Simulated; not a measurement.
# Structural relaxation of random wurtzite alloy of AlN and GaN (72 atoms), part 2 of 2

Aim: bring random wurtzite alloy of AlN and GaN (72 atoms) to a nearby minimum of the energy and see what moves.

Kohn-Sham DFT, PBE, PAW (set soft_2), plane waves.

The cell: 18 Ga, 36 N and 18 Al. The host structure and its lattice constant were typed by rule, without a check against the phase diagram. Only the Γ point is sampled, in a cell whose shortest periodic width is 8 Å.

So far. Step 3 (Relaxation): The relaxation changed the energy by -22.7 meV/atom, and atoms moved by 0.053 Å r.m.s., 0.10 Å at most.

### Step 5. Single point at the relaxed geometry

One more single point at the end of the walk gives the fuller output and checks the residual forces.

The input, input.yaml:

```yaml
crystal:
  lattice:
    - [9.4515, 0.0, 0.0]
    - [-4.72575, 8.18524, 0.0]
    - [0.0, 0.0, 10.167]
  atoms:
    - { symbol: Ga, position: [0.00258, 0.00256, 0.00022] }
    - { symbol: "N", position: [0.11478, 0.22908, 0.06098] }
    - { symbol: Al, position: [0.11357, 0.22455, 0.2479] }
    - { symbol: "N", position: [0.00668, 0.00457, 0.30505] }
    [... 62 atom lines left out ...]
    - { symbol: Ga, position: [0.77751, 0.88701, 0.25027] }
    - { symbol: "N", position: [0.6634, 0.66054, 0.31334] }
    - { symbol: Al, position: [0.66512, 0.66521, 0.50069] }
    - { symbol: "N", position: [0.77567, 0.88409, 0.55565] }
    - { symbol: Ga, position: [0.77809, 0.88817, 0.74784] }
    - { symbol: "N", position: [0.66322, 0.66123, 0.80643] }
kpoints:
  mp_grid: { grid: [1, 1, 1] }
hamiltonian:
  xc: pbe
scf:
  occupations: { method: fermi_dirac, width: 0.05 }
output:
  forces: true
  stress: true
  populations: true
  dos:
    method: { smearing: { sigma: 0.1 } }
    de: 0.1
    projected: { site_lists: { Al: [Al], Ga: [Ga], "N": ["N"] } }
  eigenvalues: true
  write_density: true
  write_potential: true
  volumetric_format: npy
```

On the command line:

```bash
dft run input.yaml --threads 4 --pin off --max-ram 8192MiB --backend cpu --events-out ev --progress --plain --runs-dir out
```

Numbers of over 12 decimals in the logs are rounded to 6 here.

The program printed:

```text
[...]
Crystal: 72 atoms, lattice volume = 786.548 Å³
Basis set: ecut = 420 eV, 15357 PW (Γ), exchange–correlation on 128×128×144 points (8 copies of the dense FFT grid, shifted against one another)
Bands: 306, of which v1, the nominal top of the filled ones, is band 234 counted from 1 (233 counted from 0)
Symmetry: 1 space group operations
[...]
k-points: 1
[...]
SCF iter   1: F=—  HF=-91654.096639 eV  |F-HF|=—  |Δ(HF+E_count)|=         —  Δρ=4.82e-3  dr2=1.80e-1  ethr=1.77e-3  ⟨swp⟩=6.0  Hψ=1207  notcnv=0  defer=10
[...]
SCF iter   8: F=-91654.057986 eV  HF=-91654.057986 eV  |F-HF|=1.46e-8  |Δ(HF+E_count)|=   2.64e-7  Δρ=2.73e-6  dr2=6.15e-8  ethr=2.14e-11  ⟨swp⟩=17.0  Hψ=2675  notcnv=0
SCF 1 converged in 8 iterations: F = -91654.057986 eV  dr2 = 6.15e-8
[...]
SCF converged after 8 iterations
Free energy (F): -91654.057986 eV
[...]
Internal energy: -91654.057986 eV  (E = F + TS)
E sigma→0 (E₀):  -91654.057986 eV
Fermi energy:    10.024403 eV
[...]
--- Forces (eV/Å), atoms counted from 1 ---
  atom   1  Ga     0.01809002     0.02313527     0.01282764
  atom   2  N     -0.01783781    -0.02565816    -0.00893251
  atom   3  Al     0.01294575     0.01569753    -0.00505940
  atom   4  N     -0.00185004    -0.00668153     0.00523587
  atom   5  Ga    -0.00727088     0.03091794     0.00155411
  atom   6  N     -0.00752784    -0.02386223     0.00342527
  atom   7  Al     0.01435639     0.01942327     0.02236977
  atom   8  N     -0.01544863    -0.02027814    -0.00631378
  atom   9  Al     0.00876759    -0.00231298     0.00328642
  atom  10  N     -0.02500903     0.01276507    -0.02202640
  atom  11  Al     0.00564342     0.00773966    -0.00081301
  atom  12  N      0.00199566    -0.01473942     0.02874837
  atom  13  Ga     0.01300008    -0.01524270    -0.00817923
  atom  14  N     -0.02076443     0.01330319    -0.00260061
[...]
atom  71  Ga    -0.00013588    -0.01087201    -0.00022125
  atom  72  N      0.00586332     0.02537792     0.02014015
  max |Σ_I F_I| component: 8.28e-5 eV/Å
--- Stress (GPa, compression-positive) ---
        5.315478       0.008078       0.003584
        0.008078       5.281995      -0.003925
        0.003584      -0.003948       4.039715
  P = ⅓ Tr σ = 4.8791 GPa (48.791 kbar)
--- Band table (eV) ---
[...]
--- Löwdin populations: 72 sites ---
  site symbol       q [e]
     0     Ga     12.2260
     1      N      5.9752
     2     Al      1.8721
[...]
71      N      5.9015
  spilling = 0.003915 (of n_electrons = 468.000000)
```

Elapsed: 21 s, on 4 threads of Arm Neoverse N1, shared host; peak memory 1 GiB; 78 s of CPU time.

Read from the output:

```yaml
free_energy: -91654.0580 eV
free_energy_per_atom: -1272.9730 eV/atom
scf_cycles: 8
pressure: 4.879 GPa
r_m_s_force_component: 0.01501 eV/Å
longest_force: 0.04579 eV/Å
fermi_energy: 10.02 eV
spacing_of_highest_filled_and_lowest_empty_level: 2.927 eV
spilling_of_the_projection: 0.003915
```

Löwdin charges by element (they lack the spilled electrons, 0.025 e an atom on average):

```
element  coordination  atoms  mean charge (e)  spread  least    most
     Al           all     18             1.13  0.0044   1.12    1.13
     Ga           all     18            0.774  0.0064  0.762   0.786
      N           all     36             -0.9  0.0766  -1.04  -0.753
```

Charge against the make-up of the first shell:

```
Ga neighbours of N  atoms  mean charge (e)
                 0      3            -1.04
                 1      8           -0.971
                 2     15           -0.901
                 3      6            -0.83
                 4      4           -0.755
```

States in the cell by windows of 1 eV, zero at the Fermi level; the larger projections on atomic orbitals stand beside the total:

```csv
from (eV),to (eV),total,N p,Ga p,Al p,Ga s,N s,Ga d
-14,-13,35.7,0.6,2.6,2.2,0.7,10.1,19.0
-13,-12,9.4,0.1,1.0,0.3,0.1,3.3,4.5
-12,-9,0.0,0.0,0.0,0.0,0.0,0.0,0.0
-9,-8,1.4,0.8,0.2,0.2,0.3,0.0,0.0
-8,-7,9.8,5.5,0.4,0.3,3.0,0.3,0.1
-7,-6,50.5,30.0,4.4,4.0,5.3,2.6,0.5
-6,-5,24.1,15.5,2.3,2.1,1.1,1.2,0.2
-5,-4,17.8,12.8,1.4,1.2,0.4,0.8,0.2
-4,-3,41.9,33.5,3.4,3.3,0.3,0.4,0.4
-3,-2,56.8,48.7,4.0,2.7,0.1,0.0,0.7
-2,-1,13.7,12.5,0.5,0.1,0.0,0.0,0.3
-1,1,0.0,0.0,0.0,0.0,0.0,0.0,0.0
1,2,2.0,0.1,0.0,0.0,0.6,0.9,0.0
2,3,0.0,0.0,0.0,0.0,0.0,0.0,0.0
3,4,28.0,3.1,6.0,6.2,3.7,5.6,0.0
4,5,27.9,2.8,6.5,6.1,2.9,5.4,0.0
```

Between -18 and -14 eV lie 207 more states.

The levels nearest the highest filled one (over half full), pooled over k-points and spins:

```
level less the highest filled one (eV)  occupation
                                -0.535           2
                                -0.369           2
                                -0.317           2
                               -0.0524           2
                               -0.0046           2
                                     0           2
                                  2.93           0
                                  4.97           0
                                  5.01           0
                                  5.01           0
                                  5.04           0
                                  5.13           0
```

Electrostatic potential energy in the ac plane at fractional y = 0.000, with atoms of Ga and N and Al within 0.2 Å of it. With pseudopotentials it is smooth inside the atoms' cores, unlike the true potential.

Ten even steps from '_' (-40 eV) to '@' (12 eV), each cell a mean:
```
++++**@@@@@@%%**####**##@@@@@@%%++++++++**@@@@@@%%++++
****%%@@@@@@@@%%##**##%%@@@@@@@@##******%%@@@@@@@@##**
##%%@@@@@@@@@@@@##**%%@@@@@@@@@@@@####%%@@@@@@@@@@@@%%
..==%%@@@@@@@@##..__--%%@@@@@@@@##::..==@@@@@@@@@@##::
__::%%@@%%%%@@**____::%%@@%%%%@@++____::%%@@%%%%@@++__
--**%%%%####%%%%++==##@@%%####%%%%==--**%%%%####%%%%==
@@@@@@%%##%%@@@@@@@@@@@@%%##%%@@@@@@@@@@@@%%##%%@@@@@@
@@@@@@@@@@@@@@@@@@@@@@@@@@@@@@@@@@@@@@@@@@@@@@@@@@@@@@
@@@@@@@@@@@@@@@@@@@@@@@@@@@@@@@@@@@@@@@@@@@@@@@@@@@@@@
##%%@@@@@@@@@@@@%%##%%@@@@@@@@@@@@%%##%%@@@@@@@@@@@@%%
++++##@@@@@@%%**++++++##@@@@@@%%**++++++##@@@@@@%%**++
++++**%%@@@@##++++++++**%%@@@@##++++++++**%%@@@@##++++
++++**@@@@@@%%++++++++**@@@@@@%%++++++++**@@@@@@%%++++
++**%%@@@@@@@@##**++**%%@@@@@@@@##**++**%%@@@@@@@@##**
##%%@@@@@@@@@@@@%%##%%@@@@@@@@@@@@%%##%%@@@@@@@@@@@@%%
..==%%@@@@@@@@##--..++@@@@@@@@@@##::..++@@@@@@@@@@%%--
__..##@@%%%%@@++____..%%@@%%%%@@++____::%%@@%%%%@@**__
::++%%%%####%%##--::++%%%%##%%%%##--::**@@%%####%%%%==
@@@@@@%%##%%@@@@@@@@@@@@%%%%%%@@@@@@@@@@@@%%%%%%@@@@@@
@@@@@@@@@@@@@@@@@@@@@@@@@@@@@@@@@@@@@@@@@@@@@@@@@@@@@@
@@@@@@@@@@@@@@@@@@@@@@@@@@@@@@@@@@@@@@@@@@@@@@@@@@@@@@
##%%@@@@@@@@@@%%####%%@@@@@@@@@@%%####%%@@@@@@@@@@%%##
++++##@@@@@@%%##******##@@@@@@%%**++++++##@@@@@@%%**++
++++**%%@@@@%%**%%%%##**%%@@@@##++++++++**%%@@@@##++++
```
Columns run along a (9.5 Å; values clipped at the 3rd and 97th percentile), rows up along c (10.2 Å). Atoms in or near the plane, at fractional coordinates: Ga at (0.00, 0.00), N at (0.01, 0.31), Ga at (0.00, 0.50), N at (0.00, 0.81), Al at (0.33, 0.00), N at (0.33, 0.30), Ga at (0.33, 0.50), N at (0.34, 0.82), Ga at (0.67, 0.00), N at (0.66, 0.31), Ga at (0.67, 0.50), N at (0.67, 0.81).

Valence density in the ac plane at fractional y = 0.000, with atoms of Ga and N and Al within 0.2 Å of it. It is the smooth field of the valence electrons, not physical close to the nuclei.

Ten steps, logarithmic in the rise over the least value, from '_' (0 e/Å³) to '@' (36 e/Å³), each cell a mean:
```
%%++::________________________..--##%%++::______..--##
--::..__________......__________..::--::..________..::
::::..________..----::..________..::--::..________..::
==--::______..--======::..____..::====--::______..::==
++==::........--==++==::..__....--==++==::..__....--==
==--::........::------..........::--==--::........::--
............__........____....__..........__..........
______________________________________________________
______________________________________________________
....__........__....____......____....______....____..
++--..........::==++--..........::==++--..........::==
@@**::........==%%@@**::........==%%@@**::........==%%
%%++::______..--##%%**::______..--##%%++::______..--##
--::..________..----::..________..----::..________..--
::::..________..::::::..________..::::::..________..::
==--::______..::====--::______..--====--..______..::==
++==--..____..--++++==::..____::--++++==::..__....--==
==--::..____..::====--::..____..::====--::........::--
::....________....::....________..........__....__....
______________________________________________________
______________________________________________________
....__........__________........__......__......____..
++--..........________..........::==++--..........::==
@@##::........__________........==%%@@**::........==%%
```
Columns run along a (9.5 Å), rows up along c (10.2 Å). Atoms in or near the plane, at fractional coordinates: Ga at (0.00, 0.00), N at (0.01, 0.31), Ga at (0.00, 0.50), N at (0.00, 0.81), Al at (0.33, 0.00), N at (0.33, 0.30), Ga at (0.33, 0.50), N at (0.34, 0.82), Ga at (0.67, 0.00), N at (0.66, 0.31), Ga at (0.67, 0.50), N at (0.67, 0.81).

Mean Löwdin charges: Al +1.13, Ga +0.77, N -0.90 e (they miss 0.39 % of the electrons, so they add up to more than the cell's charge). The charge on N changes by +0.071 e for each Ga neighbour that takes the place of another kind, on average. The largest share in the top eV of filled states is N p (92 % of the projected weight), and in the lowest eV of empty states N s (47 % of the projected weight).

The surroundings of Ga65, picked at random, nearest first, numbered as they follow in the input and with coordinates relative to it.

```csv
atom,x,y,z,distance (Å),bonds,Löwdin charge (e)
Ga65,0.00,0.00,0.00,0.00,4,0.77
N66,0.01,1.84,0.61,1.94,4,-0.75
N58,1.58,-0.93,0.66,1.94,4,-0.90
N34,-1.57,-0.93,0.67,1.95,4,-0.90
N72,0.00,-0.02,-1.96,1.96,4,-0.90
Al63,1.57,-0.89,-2.53,3.11,4,1.13
Al57,1.56,-2.70,0.01,3.12,4,1.13
Al39,-1.57,-0.90,-2.54,3.12,4,1.13
Al33,-1.57,-2.70,0.02,3.12,4,1.12
Al59,1.57,-0.88,2.56,3.13,4,1.13
Ga67,0.01,1.83,2.55,3.14,4,0.77
Al35,-1.57,-0.89,2.57,3.15,4,1.12
Ga41,-3.15,0.02,0.02,3.15,4,0.77
Ga71,0.01,1.84,-2.56,3.15,4,0.78
Ga17,3.16,0.01,0.02,3.16,4,0.77
Ga49,-1.59,2.76,0.01,3.18,4,0.78
N68,0.00,-0.03,3.19,3.19,4,-0.97
Ga1,1.59,2.77,0.01,3.20,4,0.77
```

The column of bonds counts only the pairs N-Al within 2.33 Å, N-Ga within 2.38 Å; other neighbours, such as metal atoms beside each other in a compound, aren't counted, and periodic images can show an atom twice.

### Step 6. Changed: crystal.symmetry.detect = false and scf.eigensolver.kind = "davidson"

Changed here: crystal.symmetry.detect = false and scf.eigensolver.kind = "davidson".

Changes to input.yaml since step 5:

```diff
@@ -6,3 +6,4 @@
   atoms:
-    [... the 72 atom lines of step 5 ...]
+    [... the 72 atom lines of step 2 ...]
+  symmetry: { detect: false }
 kpoints:
@@ -13,2 +14,3 @@
   occupations: { method: fermi_dirac, width: 0.05 }
+  eigensolver: { kind: davidson }
 output:
@@ -22,4 +24 @@
   eigenvalues: true
-  write_density: true
-  write_potential: true
-  volumetric_format: npy
```

The program printed:

```text
[...]
Crystal: 72 atoms, lattice volume = 786.548 Å³
Basis set: ecut = 420 eV, 15357 PW (Γ), exchange–correlation on 128×128×144 points (8 copies of the dense FFT grid, shifted against one another)
Bands: 306, of which v1, the nominal top of the filled ones, is band 234 counted from 1 (233 counted from 0)
Symmetry: 1 space group operations
k-points: 1
[...]
SCF iter   1: F=—  HF=-91652.445133 eV  |F-HF|=—  |Δ(HF+E_count)|=         —  Δρ=5.11e-3  dr2=2.13e-1  ethr=1.77e-3  ⟨swp⟩=9.0  Hψ=1514  notcnv=0
[...]
SCF iter   8: F=—  HF=-91652.420336 eV  |F-HF|=—  |Δ(HF+E_count)|=   2.14e-7  Δρ=8.06e-6  dr2=4.31e-7  ethr=4.72e-10  ⟨swp⟩=3.0  Hψ=633  notcnv=0
SCF iter   9: F=-91652.420336 eV  HF=-91652.420336 eV  |F-HF|=4.92e-8  |Δ(HF+E_count)|=   1.27e-7  Δρ=2.69e-6  dr2=4.79e-8  ethr=9.20e-11  ⟨swp⟩=4.0  Hψ=721  notcnv=0
SCF 1 converged in 9 iterations: F = -91652.420336 eV  dr2 = 4.79e-8
  Residual-converged pass: ⟨swp⟩=3.0  Hψ=576  notcnv=0  max |occ|·‖R‖ = 6.1e-6 eV (tolerance 6.7e-6 eV)  dr2=5.12e-8  dr2_onsite=2.72e-8  max |Δocc| = 1.5e-18
[...]
SCF converged after 9 iterations
Free energy (F): -91652.420336 eV
[...]
Internal energy: -91652.420336 eV  (E = F + TS)
E sigma→0 (E₀):  -91652.420336 eV
Fermi energy:    10.090212 eV
[...]
Σ components = -91652.420336   (vs F -91652.420336, Δ=0.00e0)
--- Forces (eV/Å), atoms counted from 1 ---
  atom   1  Ga     0.31612203     0.01203913    -0.47495664
  atom   2  N      0.44192740     1.13139017     0.15278294
  atom   3  Al    -0.15987325     0.16447737     0.46496706
  atom   4  N      1.46426537     0.54279469    -0.55339144
[...]
atom  72  N      0.74480628    -0.39495531    -0.43506246
  max |Σ_I F_I| component: 6.81e-4 eV/Å
--- Stress (GPa, compression-positive) ---
        5.890707       0.247750       0.190748
        0.247752       5.826873      -0.278332
        0.190745      -0.278352       4.814469
  P = ⅓ Tr σ = 5.5107 GPa (55.107 kbar)
--- Band table (eV) ---
[...]
--- Löwdin populations: 72 sites ---
  site symbol       q [e]
     0     Ga     12.2263
     1      N      5.9614
     2     Al      1.8844
[...]
71      N      5.9078
  spilling = 0.003926 (of n_electrons = 468.000000)
```

Run time: 31 s. Hardware: 4 threads; peak memory 1.1 GiB; 1.7 min of CPU time.

Geometry and reference: those of the single point at the start.

Forces differ from those of the single point at the start by 0.022 meV/Å r.m.s., 0.0037 % of their size. It took 1.5 times the reference's time (shared host, so rough).

### Step 7. What came out

```json
{
 "energy change in the relaxation": "-22.75 meV/atom",
 "r.m.s. displacement": "0.053 Å",
 "largest displacement": "0.102 Å",
 "free energy per atom": "-1272.9730 eV/atom",
 "density": "4.739 g/cm³",
 "pressure": "4.879 GPa",
 "r.m.s. force component": "0.01501 eV/Å",
 "gap (highest filled to lowest empty level)": "2.927 eV",
 "wall time of the 4 DFT runs": "1.8 min"
}
```

**Reading.** Relaxation lowers the energy by 22.7 meV/atom and moves atoms by 0.053 Å r.m.s.; the r.m.s. force component goes from 0.59 to 0.015 eV/Å, the pressure goes from 5.5 to 4.9 GPa, and the gap from 2.90 to 2.93 eV. By the final cutoffs no bond was broken or made. From the first step to the last the energy fell by 1.638 eV, and the largest move was 0.10 Å (N30). The N-Al bonds go from 1.920 Å (spread 0.027) to 1.896 Å (spread 0.009). Counting bonds as in the table, all Al atoms have 4, all Ga atoms have 4 and all N atoms have 4 bonded neighbours. Between filled and empty levels lie 2.93 eV at Γ alone; the mesh holds the band edges only if they fold onto it, so the gap at this level can be narrower or closed, while semilocal functionals tend to narrow gaps against experiment.

Caveats: The pressure of 4.9 GPa says that the cell would expand at this level of theory.

[Logs are printed without paths, hosts, clocks, repeated set-up lines and the standing remarks that a program may print on its own settings, such as how far it seeks lower states.]

[Hosts, paths, dates, database ids (printed as entryN), source tags and the programs' standing remarks are cut or masked in the printed files.]
